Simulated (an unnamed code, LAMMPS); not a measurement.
# Liquid 1,3,5-triphenylbenzene at 473 K (126 atoms): a short ab initio trajectory, part 2 of 2

Wanted: a short trajectory of liquid 1,3,5-triphenylbenzene at 473 K (126 atoms) with its pair distributions.

unnamed code; Kohn-Sham DFT, PBE+D3(BJ), PAW (set soft_2), plane waves.

The cell: 72 C and 54 H. The network of contacts between molecules at the start is that of the classical potential that made the cell. The density was typed from a rule of thumb and may lie off the real one at this temperature. The Brillouin zone is sampled at Γ only, in a cell whose shortest periodic width is 11 Å.

So far, density (g/cm³): step 5 (local order late in the run) 1.03.

## Step 6: Single point at the last frame

The last frame is solved once more, with the analyses that the dynamics left out.

Contents of input.yaml:

```yaml
crystal:
  lattice:
    - [11.40104, 0.0, 0.0]
    - [0.0, 11.40104, 0.0]
    - [0.0, 0.0, 11.40104]
  atoms:
    - { symbol: C, position: [0.97024, 0.28835, 0.00114] }
    - { symbol: C, position: [0.89488, 0.26598, 0.0985] }
    - { symbol: C, position: [0.81795, 0.35203, 0.15113] }
    - { symbol: C, position: [0.8167, 0.46405, 0.09535] }
    - { symbol: C, position: [0.89686, 0.48204, 0.00323] }
    - { symbol: C, position: [0.97346, 0.39999, 0.94899] }
    - { symbol: C, position: [0.0493, 0.42722, 0.84172] }
    - { symbol: C, position: [0.05591, 0.34157, 0.74901] }
    - { symbol: C, position: [0.11995, 0.35708, 0.6452] }
    - { symbol: C, position: [0.14472, 0.26015, 0.55799] }
    - { symbol: C, position: [0.06016, 0.17655, 0.52416] }
    - { symbol: C, position: [0.0876, 0.07581, 0.4634] }
    - { symbol: C, position: [0.2046, 0.05838, 0.4338] }
    - { symbol: C, position: [0.28995, 0.13732, 0.47011] }
    - { symbol: C, position: [0.262, 0.24462, 0.53047] }
    - { symbol: C, position: [0.1693, 0.46526, 0.62765] }
    - { symbol: C, position: [0.16651, 0.55604, 0.7158] }
    - { symbol: C, position: [0.23475, 0.66771, 0.70318] }
    - { symbol: C, position: [0.36249, 0.67106, 0.67695] }
    - { symbol: C, position: [0.41716, 0.7804, 0.65771] }
    - { symbol: C, position: [0.36481, 0.8877, 0.67663] }
    - { symbol: C, position: [0.24924, 0.88711, 0.70831] }
    - { symbol: C, position: [0.18412, 0.78444, 0.71049] }
    - { symbol: C, position: [0.11465, 0.53076, 0.82043] }
    - { symbol: H, position: [0.01978, 0.21288, 0.97522] }
    - { symbol: H, position: [0.906, 0.17756, 0.13319] }
    - { symbol: H, position: [0.76449, 0.32975, 0.23282] }
    - { symbol: H, position: [0.75689, 0.54042, 0.11499] }
    - { symbol: H, position: [0.88149, 0.56555, 0.95802] }
    - { symbol: H, position: [0.01854, 0.2559, 0.7624] }
    - { symbol: H, position: [0.97061, 0.19429, 0.5501] }
    - { symbol: H, position: [0.02488, 0.01389, 0.42623] }
    [... 88 atom lines left out ...]
    - { symbol: H, position: [0.57862, 0.86685, 0.14793] }
    - { symbol: H, position: [0.6831, 0.05304, 0.12853] }
    - { symbol: H, position: [0.7846, 0.14569, 0.28098] }
    - { symbol: H, position: [0.78127, 0.04401, 0.5011] }
    - { symbol: H, position: [0.67761, 0.83314, 0.49764] }
    - { symbol: H, position: [0.70839, 0.64486, 0.43768] }
kpoints:
  mp_grid: { grid: [1, 1, 1] }
hamiltonian:
  xc: pbe
  dispersion: d3bj
scf:
  occupations: { method: fixed }
output:
  forces: true
  stress: true
  populations: true
  dos:
    method: { smearing: { sigma: 0.08 } }
    de: 0.1
    projected: { site_lists: { C: [C], H: [H] } }
  eigenvalues: true
  write_density: true
  write_potential: true
  volumetric_format: npy
```

Run with:

```console
dft run input.yaml --threads 4 --pin off --max-ram 8192MiB --backend cpu --events-out ev --progress --plain --runs-dir out
```

Run time: 14 s. Hardware: 4 threads of Arm Neoverse V2, shared host; peak memory 1.5 GiB.

The program notes that the exchange-correlation potential is rough where the density is thin.

Read from the output:

```
free energy                                      : -18926.6240 eV
free energy per atom                             : -150.2113 eV/atom
SCF cycles                                       : 9
pressure                                         : -2.357 GPa
r.m.s. force component                           : 1.057 eV/Å
longest force                                    : 4.517 eV/Å
Fermi energy                                     : -0.2476 eV
gap (highest filled to lowest empty level) : 3.134 eV
spilling of the projection                       : 0.01191
```

Length of the force by element:

| element | coordination | atoms | mean length of the force (eV/Å) | spread | least | most |
| --- | --- | --- | --- | --- | --- | --- |
| C | all | 72 | 1.94 | 0.938 | 0.264 | 4.52 |
| H | all | 54 | 1.09 | 0.657 | 0.127 | 3.49 |

Löwdin charges by element (they lack the spilled electrons, 0.032 e an atom on average):

| element | coordination | atoms | mean charge (e) | spread | least | most |
| --- | --- | --- | --- | --- | --- | --- |
| C | all | 72 | -0.0861 | 0.0749 | -0.155 | 0.0535 |
| H | all | 54 | 0.190 | 0.0131 | 0.144 | 0.227 |

States in the cell by windows of 1 eV, zero at the Fermi level; the larger projections on atomic orbitals stand beside the total:

| from (eV) | to (eV) | total | C p | H s | C s |
| --- | --- | --- | --- | --- | --- |
| -14 | -13 | 13.3 | 3.7 | 1.3 | 8.2 |
| -13 | -12 | 25.5 | 7.5 | 2.6 | 15.2 |
| -12 | -11 | 0.2 | 0.1 | 0.0 | 0.1 |
| -11 | -10 | 11.1 | 6.0 | 1.2 | 3.7 |
| -10 | -9 | 24.6 | 13.1 | 3.3 | 7.9 |
| -9 | -8 | 12.9 | 7.9 | 1.7 | 3.1 |
| -8 | -7 | 13.1 | 9.0 | 2.9 | 0.9 |
| -7 | -6 | 22.6 | 14.8 | 4.9 | 2.5 |
| -6 | -5 | 36.6 | 27.4 | 6.0 | 2.7 |
| -5 | -4 | 32.0 | 25.1 | 5.8 | 0.7 |
| -4 | -3 | 38.5 | 32.5 | 5.3 | 0.4 |
| -3 | -2 | 30.7 | 23.9 | 6.4 | 0.2 |
| -2 | -1 | 17.2 | 16.8 | 0.2 | 0.1 |
| -1 | 0 | 29.4 | 29.1 | 0.1 | 0.2 |
| 0 | 1 | 1.4 | 1.4 | 0.0 | 0.0 |
| 1 | 3 | 0.0 | 0.0 | 0.0 | 0.0 |
| 3 | 4 | 26.1 | 24.2 | 0.3 | 0.3 |
| 4 | 5 | 19.2 | 15.7 | 1.2 | 0.5 |

The curve was stored every 0.100 eV, coarse against its broadening of 0.08 eV, so these counts are rough.

With fixed occupations the program's Fermi level is the highest filled level; weight inside the gap is the broadening of levels at its edges.

Between -17 and -14 eV lie 33 more states.

The levels nearest the highest filled one (over half full), pooled over k-points and spins:

| level less the highest filled one (eV) | occupation |
| --- | --- |
| -0.377 | 2 |
| -0.279 | 2 |
| -0.264 | 2 |
| -0.177 | 2 |
| -0.0741 | 2 |
| 0 | 2 |
| 3.13 | 0 |
| 3.20 | 0 |
| 3.22 | 0 |
| 3.35 | 0 |
| 3.48 | 0 |
| 3.60 | 0 |

Electrostatic potential energy in the ab plane at fractional z = 0.106, with atoms of C and H within 0.2 Å of it. With pseudopotentials it is smooth inside the atoms' cores, unlike the true potential.

Ten even steps from '0' (-51 eV) to '9' (5 eV), each cell a mean:
```
43015546348999999999999999996410
37664003469999999999999999999610
89986215899999999989999999999866
99998778999999999989999999999988
99998668999999999999999999999989
99999888889999999999999999999999
99999999889999999999999999999999
99999999888999999999999999999999
99999999744899999999999999999999
99999985545888899999999989999999
99999972588877899999999636999999
99999998999988899999999744468999
99999999999843689998999960017999
99999999888610266763799973148999
99999998622654520266899986578999
99999998512688730379999985357899
99999999756899875789999998752369
99999998400688851489999999830048
99999976300444663689999999963479
99999953666611688999999999997589
99999998999866899999999999998899
99999999999988999999988999999999
98779999999999999999965899999999
84127999999999999999988999984577
```
Columns run along a (11.4 Å; values clipped at the 3rd and 97th percentile), rows up along b (11.4 Å). Atoms in or near the plane, at fractional coordinates: C at (0.89, 0.27), C at (0.82, 0.46), H at (0.76, 0.54), C at (0.18, 0.92), C at (0.97, 0.95), C at (0.51, 0.37), C at (0.30, 0.24), H at (0.27, 0.95), H at (0.89, 0.00), H at (0.23, 0.57), H at (0.60, 0.42), H at (0.22, 0.19).

Valence density in the ab plane at fractional z = 0.106, with atoms of C and H within 0.2 Å of it. It is the smooth field of the valence electrons, not physical close to the nuclei.

Ten even steps from '0' (0.0 e/Å³) to '9' (2.0 e/Å³), each cell a mean:
```
99888656740000000000000000014898
75457999730000000000000000001478
31114785210000000011000000000255
10012552100000000011000000000123
11112432110000000000000000000111
01111222221000000000000000000000
00000001222100000000000000000000
00000001233100000000000000000000
00000002454311000000000000000000
00000025765432110000000000000000
00000026532233210000000254210000
00000001100134210000000278632100
00000000001256421111000148863100
00000001223578864454100137962100
00000013567666898864100025742000
00000002577422368631000024654210
00000001487311257520000012588631
00000002698532357520000001269852
00000026899975565421000000147841
00000036544676532110000000014520
00000001111244210000000000001100
01110000000122100000011000000000
12431000000011000000133100001100
46764211100000000000022100015543
```
Columns run along a (11.4 Å), rows up along b (11.4 Å). Atoms in or near the plane, at fractional coordinates: C at (0.89, 0.27), C at (0.82, 0.46), H at (0.76, 0.54), C at (0.18, 0.92), C at (0.97, 0.95), C at (0.51, 0.37), C at (0.30, 0.24), H at (0.27, 0.95), H at (0.89, 0.00), H at (0.23, 0.57), H at (0.60, 0.42), H at (0.22, 0.19).

Mean Löwdin charges: C -0.09, H +0.19 e (they miss 1.2 % of the electrons, so they add up to more than the cell's charge). The largest share in the top eV of filled states is C p (99 % of the projected weight), and in the lowest eV of empty states C p (98 % of the projected weight).

Local excerpt of 10 atoms (numbers count through the whole input) about C63, which bears the longest force; x, y, z are measured from there.

| atom | x | y | z | distance (Å) | bonds | Löwdin charge (e) | Fx | Fy | Fz (eV/Å) |
| --- | --- | --- | --- | --- | --- | --- | --- | --- | --- |
| C63 | 0.00 | 0.00 | 0.00 | 0.00 | 3 | -0.15 | 0.28 | -4.50 | -0.20 |
| H81 | 0.77 | 0.30 | -0.62 | 1.03 | 1 | 0.22 | 1.61 | 1.54 | -1.24 |
| C62 | -0.79 | 0.73 | 0.80 | 1.34 | 3 | -0.13 | -2.35 | -0.65 | 2.26 |
| C64 | -0.08 | -1.47 | -0.02 | 1.47 | 3 | -0.14 | -2.26 | 0.91 | 0.96 |
| H80 | -0.73 | 1.79 | 0.99 | 2.17 | 1 | 0.21 | 0.32 | 0.54 | -0.32 |
| H82 | 0.50 | -2.08 | -0.70 | 2.25 | 1 | 0.20 | 0.65 | 0.12 | -0.28 |
| C61 | -1.80 | 0.05 | 1.60 | 2.40 | 3 | -0.15 | 1.29 | -1.53 | -1.71 |
| C65 | -1.10 | -2.16 | 0.69 | 2.52 | 3 | -0.15 | 0.18 | 3.68 | -0.21 |
| C60 | -2.05 | -1.36 | 1.48 | 2.87 | 3 | 0.05 | 2.43 | -0.05 | -0.90 |
| H111 | -0.42 | 2.73 | -1.32 | 3.06 | 1 | 0.17 | -0.53 | 1.07 | -0.72 |

The column of bonds counts only the pairs C-C within 1.85 Å, C-H within 1.34 Å; other neighbours, such as metal atoms beside each other in a compound, aren't counted, and periodic images can show an atom twice.

## Step 7: Outcome

```json
{"mean temperature, second half": "463.6 K", "temperature swing, second half": "28.38 K", "slope of the conserved energy against time, by least squares": "-0.161 meV/atom/ps", "free energy per atom": "-150.2113 eV/atom", "pressure": "-2.357 GPa", "r.m.s. force component": "1.057 eV/Å", "gap (highest filled to lowest empty level)": "3.134 eV", "wall time of the 3 DFT runs": "29 min"}
```

In words: Over the second half of 216 fs the temperature averages 464 K with swings of 28 K r.m.s. The conserved energy stays within 0.11 meV/atom, peak to peak. The run spans 0.22 ps, too short for its means to be equilibrium values. Counting bonds as in the table, all C atoms have 3 and all H atoms have 1 bonded neighbour. The highest filled and lowest empty levels differ by 3.13 eV (at Γ alone); a semilocal functional tends to put such gaps too low. In a disordered cell it changes from sample to sample and from frame to frame.

**Limits.** The network of contacts between molecules at the start is that of the classical potential that made the cell; DFT moved the atoms only locally, and no bond changed. The pressure of -2.4 GPa is that of one thermal frame at a volume set beforehand, without the kinetic term and with the strain of bonds inside molecules.

Calculation beside experiment:

| quantity | measured | this cell | difference | method of the measurement |
| --- | --- | --- | --- | --- |
| nearest C–H distance | 1.1 Å | 1.09 Å | -0.7 % | X-ray diffraction (DRDF maximum) |
| nearest C–C distance | 1.38 Å | 1.42 Å | +3.2 % | X-ray diffraction (DRDF maximum) |

The cell differs from the measured distances by up to 3.2 %. Distances of this cell are positions of the first main peak of g(r), or bond means where the peak is narrow; means over all bonds within a cutoff lie farther out for broad shells. The network comes from the model that made the cell; DFT moved the atoms only locally, and no bond changed.

[Logs are printed without paths, hosts, clocks, repeated set-up lines and the standing remarks that a program may print on its own settings, such as how far it seeks lower states.]

[Hosts, paths, dates, database ids (printed as entryN), source tags and the programs' standing remarks are cut or masked in the printed files.]
